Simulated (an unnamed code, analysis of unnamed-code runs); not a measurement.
# Li5NbO5 (C2/m), nudged elastic band: V_Li hop (2.6 Å) (q = 0), part 3 of 4

Wanted: path and barrier of a jump of Li in Li5NbO5 (C2/m) at charge 0. The case: V_Li hop (2.6 Å), in a cell of 88 host atoms with 1 Li taken out.

unnamed code; plane-wave PAW DFT, PBEsol; nudged elastic band between two relaxed defect structures.

So far: Starting point; Relaxation of the start point, charge 0; Relaxation of the end point, charge 0; Nudged elastic band, charge 0.

### Step 4. Nudged elastic band, charge 0 (continued)

Images along the path:

```
image  path (Å)  energy (eV)    Li36: x, y, z (Å)
    0     0.000       0.0000  5.712, 1.976, 6.198
    1     0.563       0.0782  5.646, 1.752, 6.084
    2     1.125       0.4054  5.486, 1.379, 5.820
    3     1.688       0.6494  5.353, 0.998, 5.486
    4     2.251       0.4021  5.245, 0.619, 5.137
    5     2.813       0.0756  5.104, 0.249, 4.863
    6     3.375       0.0000  5.049, 0.029, 4.747
```

Read from the output:

* free energy: -66409.6392 eV
* total moment: 1 μB
* integral of the absolute spin density: 1.203 μB
* spin contamination: 0.001124
* barrier forward: 0.6493 eV
* barrier backward: 0.6493 eV
* end less start: 1.81e-6 eV
* hop length: 2.517 Å

Track of the atom that was set to move:

```
image  x (Å)  y (Å)  z (Å)  nearest neighbour  distance (Å)
    0  5.712  1.976  6.198                  O         1.983
    1  5.646  1.752  6.084                  O         1.929
    2  5.486  1.379   5.82                  O         1.831
    3  5.353  0.998  5.486                  O         1.797
    4  5.245  0.619  5.137                  O         1.834
    5  5.104  0.249  4.863                  O         1.931
    6  5.049  0.029  4.747                  O         1.982
```

The band met its tolerance of 0.04 eV/Å after 23 iterations, with image 3 on top (the start counts as 0). Li36, which moves farthest between the ends, has 5 O at 1.98 to 2.21 Å nearest at the start and 2 O at 1.80 Å at the top.

### Step 5. Single point at the start point, PBEsol, denser k-mesh

Three single points on a mesh of more k-points (start, top, end) test the sampling. The start is shown; top and end are run alike.

This step: plane-wave PAW DFT, PBEsol; single point of a defect supercell on a structure of the PBEsol path.

q0_M1.start.mesh/input.yaml

```yaml
crystal:
  lattice:
    - [9.64854378, -4.00795932, 0.00669279]
    - [9.64854378, 4.00795932, 0.00669279]
    - [-3.7205883, 0.0, 10.93780668]
  atoms:
    - { symbol: Li, position: [0.35417729, 0.3528254, 0.16746947] }
    - { symbol: Li, position: [0.00308335, -0.00195215, 0.24891375] }
[... 4 atom lines left out ...]
    - { symbol: O, position: [0.42495264, 0.42491676, 0.33387215] }
[... 3 atom lines left out ...]
    - { symbol: Li, position: [0.35941182, 0.35695408, 0.66971587] }
[... 5 atom lines left out ...]
    - { symbol: O, position: [0.43511827, 0.43255185, 0.59407533] }
[... 1 atom line left out ...]
    - { symbol: O, position: [0.24302258, 0.23743377, 0.50937951] }
[... 6 atom lines left out ...]
    - { symbol: Li, position: [0.1447517, 0.63669245, 0.325571] }
[... 5 atom lines left out ...]
    - { symbol: O, position: [0.05451759, 0.58884412, 0.41268614] }
[... 3 atom lines left out ...]
    - { symbol: Li, position: [0.15869899, 0.65163192, 0.56614615] }
[... 1 atom line left out ...]
    - { symbol: Nb, position: [0.01267614, 0.49152999, 0.49776741] }
[... 2 atom lines left out ...]
    - { symbol: O, position: [0.25243288, 0.75332854, 0.50611892] }
    - { symbol: O, position: [0.08460983, 0.576332, 0.65634934] }
[... 15 atom lines left out ...]
    - { symbol: Li, position: [0.6470689, 0.16293235, 0.56541355] }
[... 23 atom lines left out ...]
    - { symbol: Nb, position: [0.48579402, 0.50635826, 0.49060093] }
[... 4 atom lines left out ...]
    - { symbol: O, position: [0.57441574, 0.57400773, 0.91314725] }
basis:
  ecutwfc: 420
  xc_grid: 2
hamiltonian:
  xc: pbesol
kpoints:
  mp_grid: { grid: [2, 2, 2], shift: [0.5, 0.5, 0.5] }
magnetization:
  spin_polarized: true
  initial_magnetization: 1
  spin_locking: { lock_magnetization: hard }
scf:
  occupations: { method: fixed }
  max_iter: 150
output:
  forces: true
  eigenvalues: true
checkpoint:
  write: "../q0_M1.start.mesh.run"
  compress: false
  write_wavefunctions: false
  write_every: 100000
```

Run with:

```sh
dft run input.yaml --threads 32 --pin off --max-ram 84787MiB --backend cuda --events-out ev --progress --plain --runs-dir out --max-vram 78GiB
```

Numbers of over 12 decimals in the logs are rounded to 6 here.

The log of the run:

```text
[...]
Crystal: 87 atoms, lattice volume = 846.151 Å³
Basis set: ecut = 420 eV, 16581 PW (Γ), exchange–correlation on 144×144×160 points (8 copies of the dense FFT grid, shifted against one another)
Bands: 318, of which v1, the nominal top of the filled ones, is band 231 counted from 1 (230 counted from 0)
Symmetry: 1 space group operations
[...]
k-points: 4 of 8 (time reversal used)
[...]
Starting moments: Σ|m| = 1 μB on 87 of 87 sites
[...]
SCF iter   1: F=—  HF=-66423.893952 eV  |F-HF|=—  |Δ(HF+E_count)|=         —  Δρ=3.62e-2 (↑3.36e-2 ↓3.62e-2)  dr2=5.79e1  dr2_m=3.22e-1  M=1.000 μB ∫|m|=1.035 μB  β_m=0.30  ethr=3.10e-3  ⟨swp⟩=4.0  Hψ=8304  notcnv=0  defer=656
[...]
SCF iter   6: F=—  HF=-66411.181176 eV  |F-HF|=—  |Δ(HF+E_count)|=   1.80e-2  Δρ=2.87e-3 (↑1.50e-3 ↓2.87e-3)  dr2=1.95e-1  dr2_m=1.04e-2  M=1.000 μB ∫|m|=1.158 μB  β_m=0.55  ethr=1.35e-4  ⟨swp⟩=2.4  Hψ=3116  notcnv=0  defer=683
[...]
SCF iter  17: F=—  HF=-66411.235608 eV  |F-HF|=—  |Δ(HF+E_count)|=   5.07e-8  Δρ=2.39e-6 (↑7.97e-7 ↓2.39e-6)  dr2=1.01e-7  dr2_m=6.87e-9  M=1.000 μB ∫|m|=1.162 μB  β_m=0.50  ethr=2.17e-11  ⟨swp⟩=12.5  Hψ=13455  notcnv=0
[...]
SCF 1 converged in 19 iterations: F = -66411.235608 eV  dr2 = 4.82e-9
[...]
SCF converged after 19 iterations
[...]
```

It took 4 s on 1 × NVIDIA GB200 with 32 threads of Arm Neoverse V2, shared host; peak memory 1.5 GiB; 19 s of CPU time.

Read from the output:

* free energy: -66411.2356 eV
* total moment: 1 μB
* integral of the absolute spin density: 1.162 μB
* spin contamination: 0.002454

### Step 6. Barrier from single points, PBEsol, denser k-mesh

Analysis of the runs above: barrier from PBEsol single points on the PBEsol path.

It gives:

```
barrier forward  : 0.4752 eV
barrier backward : 0.4708 eV
end less start   : 0.004407 eV
```

This gives 0.475 eV against the band's 0.649 eV (backward 0.471 against 0.649 eV). On the mesh filled and empty bands overlap under fixed occupations, so these points aren't ground states and the test is void.

### Step 7. Single point at the start point, HSE06

A whole band with exact exchange would cost too much, so three single points on the path found stand in. The start is shown; top and end are run alike.

This step: plane-wave PAW DFT, HSE06; single point of a defect supercell on a structure of the PBEsol path.

q0_M1.start.hse06/input.yaml, as its differences from q0_M1.start.mesh/input.yaml of step 5:

```diff
@@ -37,5 +37,5 @@
 hamiltonian:
-  xc: pbesol
+  xc: hse06
 kpoints:
-  mp_grid: { grid: [2, 2, 2], shift: [0.5, 0.5, 0.5] }
+  mp_grid: { grid: [1, 1, 1], shift: [0.25, 0.25, 0.25] }
 magnetization:
@@ -51,3 +51,3 @@
 checkpoint:
-  write: "../q0_M1.start.mesh.run"
+  write: "../q0_M1.start.hse06.run"
   compress: false
```

The log of the run:

```text
[...]
Warning: kpoints.mp_grid.shift: disabling space-group detection — at a shift other than 0 and half a step a hybrid functional's run that is held to the crystal's symmetry can end above its lowest state, and by default nothing tells of it, so the full k-mesh [...]
exact exchange: scf.exx.singularity resolves to wigner_seitz, which cuts the screened interaction at the faces of the exchange supercell's Wigner-Seitz cell, so that each pair interacts once, at the shortest of its separations (the periodic images that this [...]
[...]
davidson cushion auto → on  (no smearing: the cushion is to keep the highest requested band from converging to the state above it; pin scf.eigensolver.cushion to override)
[...]
Crystal: 87 atoms, lattice volume = 846.151 Å³
Basis set: ecut = 420 eV, 16581 PW (Γ), exchange–correlation on 144×144×160 points (8 copies of the dense FFT grid, shifted against one another)
Bands: 318, of which v1, the nominal top of the filled ones, is band 231 counted from 1 (230 counted from 0)
Symmetry: 1 space group operations
k-points: 1
[...]
Starting moments: Σ|m| = 1 μB on 87 of 87 sites
[...]
hybrid outer 1: dexx = +3.154e-1 eV, tail = 2.35e-4 eV
[...]
SCF 3 converged in 16 iterations: F = -67205.991790 eV  dr2 = 1.22e-10
[...]
hybrid outer 2: dexx = +1.634e-5 eV, tail = 6.07e-8 eV, Δε = 1.65e-3 eV (about 6.88e-5 eV left of the loop's levels), ΔF = 1.42e-2 eV/Å (tail 8.96e-4)
[...]
```

Wall time 20 s (1 × NVIDIA GB200 with 32 threads); peak memory 2.4 GiB; 54 s of CPU time.

This step gave:

- free energy: -67205.9918 eV
- total moment: 1 μB
- integral of the absolute spin density: 1.299 μB
- spin contamination: 0.01264

### Step 8. Barrier from single points, HSE06

Analysis of the runs above: barrier from HSE06 single points on the PBEsol path.

It gives:

* barrier forward: 0.8480 eV
* barrier backward: 0.8432 eV
* end less start: 0.004780 eV

This gives 0.848 eV against the band's 0.649 eV.

### Step 9. Single point at the start point, LDA

Three single points with LDA show how much the barrier depends on that choice; lattice and path are kept. The start is shown; top and end are run alike.

This step: plane-wave PAW DFT, LDA; single point of a defect supercell on a structure of the PBEsol path.

q0_M1.start.lda/input.yaml, as its differences from q0_M1.start.hse06/input.yaml of step 7:

```diff
@@ -37,3 +37,3 @@
 hamiltonian:
-  xc: hse06
+  xc: lda
 kpoints:
@@ -51,3 +51,3 @@
 checkpoint:
-  write: "../q0_M1.start.hse06.run"
+  write: "../q0_M1.start.lda.run"
   compress: false
```

The log of the run:

```text
[...]
Crystal: 87 atoms, lattice volume = 846.151 Å³
Basis set: ecut = 420 eV, 16581 PW (Γ), exchange–correlation on 144×144×160 points (8 copies of the dense FFT grid, shifted against one another)
Bands: 318, of which v1, the nominal top of the filled ones, is band 231 counted from 1 (230 counted from 0)
Symmetry: 1 space group operations
[...]
k-points: 1
[...]
Starting moments: Σ|m| = 1 μB on 87 of 87 sites
[...]
SCF iter   1: F=—  HF=-65731.125588 eV  |F-HF|=—  |Δ(HF+E_count)|=         —  Δρ=3.57e-2 (↑3.39e-2 ↓3.57e-2)  dr2=5.73e1  dr2_m=2.34e-1  M=1.000 μB ∫|m|=1.040 μB  β_m=0.30  ethr=3.10e-3  ⟨swp⟩=4.0  Hψ=1924  notcnv=0  defer=162
[...]
SCF iter   6: F=—  HF=-65717.138904 eV  |F-HF|=—  |Δ(HF+E_count)|=   1.40e-1  Δρ=3.58e-3 (↑1.86e-3 ↓3.58e-3)  dr2=2.69e-1  dr2_m=1.74e-2  M=1.000 μB ∫|m|=1.165 μB  β_m=0.48  ethr=3.27e-4  ⟨swp⟩=2.0  Hψ=740  notcnv=0  defer=164
[...]
SCF iter  18: F=—  HF=-65717.138354 eV  |F-HF|=—  |Δ(HF+E_count)|=   1.76e-8  Δρ=1.85e-6 (↑8.53e-7 ↓1.85e-6)  dr2=6.18e-8  dr2_m=4.77e-9  M=1.000 μB ∫|m|=1.162 μB  β_m=0.49  ethr=2.16e-11  ⟨swp⟩=2.5  Hψ=1210  notcnv=0
[...]
SCF 1 converged in 20 iterations: F = -65717.138354 eV  dr2 = 3.22e-9
[...]
SCF converged after 20 iterations
[...]
```

Wall time 3.5 s (1 × NVIDIA GB200 with 32 threads); peak memory 1.3 GiB.

Numbers from this step:

| Item | Value |
| --- | --- |
| free energy | -65717.1384 eV |
| total moment | 1 μB |
| integral of the absolute spin density | 1.162 μB |
| spin contamination | 0.002189 |

### Step 10. Barrier from single points, LDA

Analysis of the runs above: barrier from LDA single points on the PBEsol path.

It gives:

```yaml
barrier_forward: 0.5752 eV
barrier_backward: 0.5759 eV
end_less_start: -6.56e-4 eV
```

This gives 0.575 eV against the band's 0.649 eV.

### Step 11. Single point at the start point, r2SCAN

Three single points with a meta-GGA, at its higher cutoff of 500 eV, show what it does to the barrier on the path found. The start is shown; top and end are run alike.

This step: plane-wave PAW DFT, r2SCAN; single point of a defect supercell on a structure of the PBEsol path.

q0_M1.start.r2scan/input.yaml, as its differences from q0_M1.start.lda/input.yaml of step 9:

```diff
@@ -34,6 +34,6 @@
 basis:
-  ecutwfc: 420
+  ecutwfc: 500
   xc_grid: 2
 hamiltonian:
-  xc: lda
+  xc: r2scan
 kpoints:
@@ -51,3 +51,3 @@
 checkpoint:
-  write: "../q0_M1.start.lda.run"
+  write: "../q0_M1.start.r2scan.run"
   compress: false
```

The log of the run:

```text
[...]
Warning: This run holds its total moment fixed (magnetization.spin_locking.lock_magnetization: hard) and mixes its density by anderson or broyden (scf.mixing.algorithm, typed or taken by auto). [...]
[...]
Crystal: 87 atoms, lattice volume = 846.151 Å³
Basis set: ecut = 500 eV, 21451 PW (Γ), exchange–correlation on 160×160×180 points (8 copies of the dense FFT grid, shifted against one another)
Bands: 318, of which v1, the nominal top of the filled ones, is band 231 counted from 1 (230 counted from 0)
Symmetry: 1 space group operations
[...]
k-points: 1
[...]
Starting moments: Σ|m| = 1 μB on 87 of 87 sites
[...]
SCF iter   1: F=—  HF=-67365.002576 eV  |F-HF|=—  |Δ(HF+E_count)|=         —  Δρ=4.12e-2 (↑3.99e-2 ↓4.12e-2)  dr2=7.73e1  dr2_τ=1.96e0  dr2_m=2.44e-1  M=1.000 μB ∫|m|=1.050 μB  β_m=1.20  ethr=3.10e-3  ⟨swp⟩=4.0  Hψ=1936  notcnv=0  defer=162
[...]
SCF iter   2: F=—  HF=-67357.589023 eV  |F-HF|=—  |Δ(HF+E_count)|=    7.41e0  Δρ=2.50e-2 (↑2.33e-2 ↓2.50e-2)  dr2=2.15e1  dr2_τ=4.64e-1  dr2_m=2.85e-1  M=1.000 μB ∫|m|=1.231 μB  β_m=1.20  ethr=3.10e-3  ⟨swp⟩=2.5  Hψ=1064  notcnv=0  defer=160  κ⁻¹=1.0e0(r=1)
[...]
SCF 1 converged in 19 iterations: F = -67358.516423 eV  dr2 = 1.90e-8
[...]
SCF converged after 19 iterations
[...]
```

The job ended after 3.7 s (1 × NVIDIA GB200 with 32 threads; peak memory 1.5 GiB).

This step gave:

```
free energy                           : -67358.5164 eV
total moment                          : 1 μB
integral of the absolute spin density : 1.258 μB
spin contamination                    : 0.006592
```

### Step 12. Barrier from single points, r2SCAN

Analysis of the runs above: barrier from r2SCAN single points on the PBEsol path.

It gives:

* barrier forward: 0.7522 eV
* barrier backward: 0.7510 eV
* end less start: 0.001265 eV

This gives 0.752 eV against the band's 0.649 eV.

### Step 13. Single point at the top of the path, PBEsol

A single point at the top of the band gives the levels near the gap and the populations there.

This step: plane-wave PAW DFT, PBEsol; single point of a defect supercell on a structure of the PBEsol path.

q0_M1.top.probe/input.yaml

```yaml
crystal:
  lattice:
    - [9.64854378, -4.00795932, 0.00669279]
    - [9.64854378, 4.00795932, 0.00669279]
    - [-3.7205883, 0.0, 10.93780668]
  atoms:
    - { symbol: Li, position: [0.35374403, 0.35629037, 0.17380458] }
    - { symbol: Li, position: [0.00125371, -0.00202585, 0.25220217] }
[... 4 atom lines left out ...]
    - { symbol: O, position: [0.40842271, 0.43620727, 0.34830067] }
[... 3 atom lines left out ...]
    - { symbol: Li, position: [0.36484264, 0.35731371, 0.68029487] }
[... 5 atom lines left out ...]
    - { symbol: O, position: [0.46007004, 0.40994318, 0.59800545] }
[... 1 atom line left out ...]
    - { symbol: O, position: [0.23552647, 0.24712733, 0.49727268] }
[... 6 atom lines left out ...]
    - { symbol: Li, position: [0.13605877, 0.64216861, 0.3201708] }
[... 5 atom lines left out ...]
    - { symbol: O, position: [0.04000931, 0.59021829, 0.40138331] }
[... 3 atom lines left out ...]
    - { symbol: Li, position: [0.24950422, 0.49850191, 0.50112297] }
[... 1 atom line left out ...]
    - { symbol: Nb, position: [-0.0199244, 0.51709746, 0.4988376] }
[... 2 atom lines left out ...]
    - { symbol: O, position: [0.26518679, 0.75493898, 0.50206815] }
    - { symbol: O, position: [0.09343001, 0.56335125, 0.65075643] }
[... 24 atom lines left out ...]
    - { symbol: Li, position: [0.84822684, 0.84931956, 0.4300634] }
[... 14 atom lines left out ...]
    - { symbol: Nb, position: [0.51819516, 0.48459232, 0.50097241] }
[... 4 atom lines left out ...]
    - { symbol: O, position: [0.57423589, 0.57422448, 0.91495347] }
basis:
  ecutwfc: 420
  xc_grid: 2
hamiltonian:
  xc: pbesol
kpoints:
  mp_grid: { grid: [1, 1, 1], shift: [0.25, 0.25, 0.25] }
magnetization:
  spin_polarized: true
  initial_magnetization: 1
  spin_locking: { lock_magnetization: hard }
scf:
  occupations: { method: fixed }
  max_iter: 150
output:
  forces: true
  eigenvalues: true
  eigenstates: { localisation: true }
  populations: true
  write_density: true
  write_potential: true
  volumetric_format: npy
  elf: true
checkpoint:
  write: "../q0_M1.top.probe.run"
  compress: false
  write_wavefunctions: false
  write_every: 100000
```

The log of the run:

```text
[...]
Crystal: 87 atoms, lattice volume = 846.151 Å³
Basis set: ecut = 420 eV, 16581 PW (Γ), exchange–correlation on 144×144×160 points (8 copies of the dense FFT grid, shifted against one another)
Bands: 318, of which v1, the nominal top of the filled ones, is band 231 counted from 1 (230 counted from 0)
Symmetry: 1 space group operations
[...]
k-points: 1
[...]
Starting moments: Σ|m| = 1 μB on 87 of 87 sites
[...]
SCF iter   1: F=—  HF=-66422.603362 eV  |F-HF|=—  |Δ(HF+E_count)|=         —  Δρ=3.56e-2 (↑3.40e-2 ↓3.56e-2)  dr2=5.67e1  dr2_m=1.77e-1  M=1.000 μB ∫|m|=1.034 μB  β_m=0.30  ethr=3.10e-3  ⟨swp⟩=4.0  Hψ=1920  notcnv=0  defer=164
[...]
SCF iter   6: F=—  HF=-66409.612854 eV  |F-HF|=—  |Δ(HF+E_count)|=   2.31e-1  Δρ=6.09e-3 (↑2.39e-3 ↓6.09e-3)  dr2=7.44e-1  dr2_m=5.22e-2  M=1.000 μB ∫|m|=1.216 μB  β_m=0.49  ethr=4.93e-4  ⟨swp⟩=2.0  Hψ=720  notcnv=0  defer=166
[...]
SCF iter  22: F=—  HF=-66409.639199 eV  |F-HF|=—  |Δ(HF+E_count)|=   2.58e-8  Δρ=9.85e-7 (↑3.84e-7 ↓9.85e-7)  dr2=1.76e-8  dr2_m=1.75e-9  M=1.000 μB ∫|m|=1.203 μB  β_m=0.52  ethr=8.88e-12  ⟨swp⟩=6.5  Hψ=2579  notcnv=0
[...]
SCF 1 converged in 24 iterations: F = -66409.639199 eV  dr2 = 3.04e-9
[...]
SCF converged after 24 iterations
[...]
--- Löwdin populations: 87 sites ---
  site symbol       q [e]    m [muB]
     0     Li      2.2610    -0.0004
     1     Li      2.2328    -0.0006
  [... 4 atoms left out ...]
     6      O      6.8811     0.0256
  [... 3 atoms left out ...]
    10     Li      2.2628    -0.0008
  [... 5 atoms left out ...]
    16      O      6.9563     0.0383
  [... 1 atom left out ...]
    18      O      6.7089     0.0612
  [... 6 atoms left out ...]
    25     Li      2.2624    -0.0008
  [... 5 atoms left out ...]
    31      O      6.9606     0.0422
  [... 3 atoms left out ...]
    35     Li      2.2372    -0.0004
  [... 1 atom left out ...]
    37     Nb     11.6470    -0.0196
  [... 3 atoms left out ...]
    41      O      6.8841     0.0302
  [... 39 atoms left out ...]
    81     Nb     11.6435    -0.0213
  [... 5 atoms left out ...]
  spilling = 0.008128 (of n_electrons = 461.000000)
```

The job ended after 3.3 s (1 × NVIDIA GB200 with 32 threads; peak memory 1.5 GiB).

Read from the output:

| Quantity | Value |
| --- | --- |
| free energy | -66409.6392 eV |
| total moment | 1 μB |
| integral of the absolute spin density | 1.203 μB |
| spin contamination | 0.001124 |

States next to the filling edge at the first k-point, on the run's own zero (eigenstates.tsv). The participation number counts the atoms that a state is spread over, of 87; bands count from 0.

```
spin  band  energy (eV)  occupation  participation  largest share on  share
down   224        4.902        1.00           28.7               O39   0.08
down   225        4.942        1.00           27.0               O41   0.08
down   226        4.948        1.00           27.1               O84   0.06
down   227        4.972        1.00           31.9               O53   0.06
down   228        4.986        1.00           28.4               O18   0.06
down   229        5.012        1.00           30.2               O39   0.06
down   230        5.042        0.00           25.8               O10   0.06
down   231        8.341        0.00           10.4              Nb71   0.16
down   232        8.405        0.00            9.8              Nb27   0.16
down   233        8.558        0.00           10.3               Nb5   0.16
down   234        8.591        0.00           10.6              Nb49   0.16
  up   225        4.870        1.00           32.3               O20   0.06
  up   226        4.890        1.00           25.0               O19   0.09
  up   227        4.895        1.00           27.7               O41   0.08
  up   228        4.918        1.00           27.4               O19   0.08
  up   229        4.953        1.00           13.6               O18   0.13
  up   230        4.963        1.00           13.5               O31   0.13
  up   231        8.342        0.00           10.4              Nb71   0.16
  up   232        8.405        0.00            9.9              Nb27   0.16
  up   233        8.555        0.00           10.3               Nb5   0.17
  up   234        8.589        0.00           10.5              Nb49   0.17
  up   235        8.682        0.00            8.1              Nb16   0.24
```

Under PBEsol at one point at (¼, ¼, ¼), the highest filled state is spin down, spread over 30 of 87 atoms, and the lowest empty one, 0.03 eV above it, is spin down, spread over 26 of 87 atoms.

The largest moments in the atoms' spheres: O51 0.06, O10 0.06, O41 0.06, O86 0.06, O63 0.06, O76 0.06 μB.

(Part 3 of 4 ends here.)

[Logs are printed without paths, hosts, clocks, repeated set-up lines and the standing remarks that a program may print on its own settings, such as how far it seeks lower states.]

[Hosts, paths, dates, database ids (printed as entryN), source tags and the programs' standing remarks are cut or masked in the printed files.]
